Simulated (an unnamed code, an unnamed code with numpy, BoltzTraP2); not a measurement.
# LiLuS2 (invented, CuAu-ordered zincblende type): deformation potentials from strained cells, part 2 of 2

Wanted: volume and shear deformation potentials of LiLuS2 (invented, CuAu-ordered zincblende type), with elastic constants from the same runs. The cell was relaxed beforehand at this level; its volume lies 18.1 % under that of the starting entry.

unnamed code; DFT PBEsol, scalar-relativistic, plane waves, PAW.

So far. Step 5 (Strained cell: uniform, -0.5 %): The pressure is 0.62 GPa.

## 9. Strained cell: along z, -0.5 %

The opposite sign, so that central differences cancel the even orders.

The cell differs from the one that the last finished run ended in (c 5.499 → 5.444 Å).

input.yaml reads:

```yaml
crystal:
  lattice:
    - [4.1582338794, 0.0, 0.0]
    - [0.0, 4.1582338794, 0.0]
    - [0.0, 0.0, 5.4444317779]
  atoms:
    - { symbol: Li, position: [0.0, 0.0, 0.0] }
    - { symbol: Lu, position: [0.5, 0.5, 0.5] }
    - { symbol: S, position: [0.0, 0.5, 0.2371314597] }
    - { symbol: S, position: [0.5, 0.0, 0.7628685403] }
kpoints:
  mp_grid: { grid: [4, 4, 4] }
hamiltonian:
  xc: pbesol
scf:
  occupations: { method: gaussian, width: 0.01 }
  n_extra_bands: 7
output:
  forces: true
  stress: true
  eigenvalues: true
  eigenstates:
    kpoints:
      - [-0.392857143, 0.5, 0.0]
      - [0.5, -0.392857143, 0.0]
      - [0.0, 0.0, -0.12487328]
      - [0.0, 0.5, 0.5]
      - [0.5, 0.0, 0.5]
  write_potential: true
  volumetric_format: npy
relax:
  adjacent_minimum: "off"
  f_tol: 0.002
  max_steps: 30
```

The run is started by

```bash
$ dft run input.yaml --threads 2 --pin off --max-ram 5120MiB --backend cpu --events-out ev --progress --plain --runs-dir out
```

Numbers of over 12 decimals in the logs are rounded to 6 here.

The program printed:

```text
[...]
Crystal: 4 atoms, lattice volume = 94.139 Å³
Basis set: ecut = 420 eV, 1827 PW (Γ), exchange–correlation on 60×60×80 points (8 copies of the dense FFT grid, shifted against one another)
Bands: 27, of which v1, the nominal top of the filled ones, is band 20 counted from 1 (19 counted from 0)
Symmetry: 8 space group operations
[...]
k-point 17: bands = [... 16 lower, 3.2188, 3.5861, 3.8928, 3.8928, 8.3539, 8.3539, 9.7505, 10.1238, ... 3 higher]
--- Relaxed structure (4 steps of the walk, 4 accepted, 0 SCFs on fresh bases) ---
  F+E_penalty+E_count = -16590.73982318 eV   max|allowed force component| = 6.435e-6 eV/Å
  atoms:
    - { symbol: Li, position: [0, 0.0, 0.0] }
    - { symbol: Lu, position: [0.5, 0.5, 0.500000] }
    - { symbol: S, position: [0, 0.5, 0.236279] }
    - { symbol: S, position: [0.5, 0.0, 0.763721] }
[key lines of the parts left out:]
SCF converged after 2 iterations
Free energy (F): -16590.739823 eV
Fermi energy:    6.204615 eV
P = ⅓ Tr σ = 0.1693 GPa (1.693 kbar)
```

It took 9 s on 2 threads of Arm Neoverse V2, shared host; peak memory 0.36 GiB; 17 s of CPU time.

From the run's Fermi level; bands 1 to 20 are filled. Levels at the listed points:

```csv
k1,k2,k3,band 18 (eV),band 19 (eV),band 20 (eV),band 21 (eV),band 22 (eV),band 23 (eV)
-0.3929,0.5,0,-2.24,-2.069,-1.946,1.544,1.728,3.239
0.5,-0.3929,0,-2.24,-2.069,-1.946,1.544,1.728,3.239
0,0,-0.1249,-2.281,-1.883,-1.883,1.927,2.577,2.958
0,0.5,0.5,-2.307,-1.95,-1.58,3.035,3.323,3.531
0.5,0,0.5,-2.307,-1.95,-1.58,3.035,3.323,3.531
```

## 10. Deformation potentials

Levels of different cells share no zero. Differences between bands need none; single edges are taken against the potential at the nuclei and a deep semicore band.

This step: DFT PBEsol, scalar-relativistic, plane waves, PAW (unnamed code with numpy post-processing).

This step gave:

- modulus for uniform scaling (Voigt): 39.7 GPa
- conduction volume potential: 2.298 eV, from the deepest semicore band
- valence volume potential: 2.244 eV, from the deepest semicore band
- longitudinal constants: 63.2, 63.2, 31.7 GPa, along x, y and z of the run's Cartesian frame, ions relaxed
- effective acoustic potentials: 2.28, 3.32 eV, electrons and holes, as the scattering model takes them: the volume part, with a shear part where a uniaxial potential or b and d were obtained; below cubic symmetry the r.m.s. over the strain directions that were run, each counted once
- bulk modulus: 31.3 GPa
- volume deformation potential of the gap: 0.054 eV, dE_gap/dlnV
- pressure coefficient of the gap: -130.1 meV/GPa

Central differences at +-0.005; hydro per unit volume strain; mean over a degenerate set; potential at the nuclei: smooth potential under a Gaussian of 0.2 Å, mean over atoms; neither reference gives absolute potentials. Deformation, by row:

```csv
strain,band,point,kx (Å⁻¹),ky (Å⁻¹),kz (Å⁻¹),"dE/d(strain), from the electrostatic potential at the nuclei (eV)",the same from the deepest semicore band (eV),lowest branch less the mean (eV),highest branch less the mean (eV)
hydro,conduction,"(0.39,-0.5,0)",-0.594,-0.756,0,1.785,2.298,-,-
hydro,conduction,Γ-Z 0.25,0,0,-0.143,2.36,2.873,-,-
hydro,valence,R,0,-0.756,-0.574,1.731,2.244,-,-
xx,conduction,"(0.39,-0.5,0)",-0.594,-0.756,0,2.506,3.351,-,-
xx,conduction,"(0.39,-0.5,0)",-0.756,-0.594,0,0.985,1.83,-,-
xx,conduction,Γ-Z 0.25,0,0,-0.143,2.205,3.05,-,-
xx,valence,R,0,-0.756,-0.574,1.547,2.392,-,-
xx,valence,R,-0.756,0,-0.574,5,5.845,-,-
zz,conduction,"(0.39,-0.5,0)",-0.594,-0.756,0,1.893,1.767,-,-
zz,conduction,Γ-Z 0.25,0,0,-0.143,2.681,2.555,-,-
zz,valence,R,0,-0.756,-0.574,-1.336,-1.462,-,-
```

One per cent more volume, by uniform scaling, moves the gap of 3.14 eV by +1 meV.

## 11. Summary of results

| Property | Result |
| --- | --- |
| modulus for uniform scaling (Voigt) | 39.7 GPa |
| conduction volume potential | 2.298 eV, from the deepest semicore band |
| valence volume potential | 2.244 eV, from the deepest semicore band |
| longitudinal constants | 63.2, 63.2, 31.7 GPa, along x, y and z of the run's Cartesian frame, ions relaxed |
| effective acoustic potentials | 2.28, 3.32 eV, electrons and holes, as the scattering model takes them: the volume part, with a shear part where a uniaxial potential or b and d were obtained; below cubic symmetry the r.m.s. over the strain directions that were run, each counted once |
| bulk modulus | 31.3 GPa |
| volume deformation potential of the gap | 0.054 eV, dE_gap/dlnV |
| pressure coefficient of the gap | -130.1 meV/GPa |

In words: The gap changes by 0.05 eV per unit of uniform volume strain, and by -130 meV per GPa of hydrostatic pressure. The gap hardly moves with uniform scaling of the cell. Pressure strains the axes unevenly, the soft one most, so the pressure coefficient follows from the strain along each axis and is not the volume potential over the bulk modulus. Differences between bands need no reference. Shifts of a single edge depend on the reference, and neither one used here is absolute. Spin–orbit coupling is left out, which can shift and split bands of the heavier elements. The structure was built on a prototype and is not known to exist; its stability against other structures was not tested. Below cubic symmetry pressure strains the axes unequally, so the pressure coefficient is built from the potentials along the axes and differs from −a/B.

[Launcher and loader lines and one remark on files are left out of these logs.]

[Logs are printed without paths, hosts, clocks, repeated set-up lines and the standing remarks that a program may print on its own settings, such as how far it seeks lower states.]

[Hosts, paths, dates, database ids (printed as entryN), source tags and the programs' standing remarks are cut or masked in the printed files.]
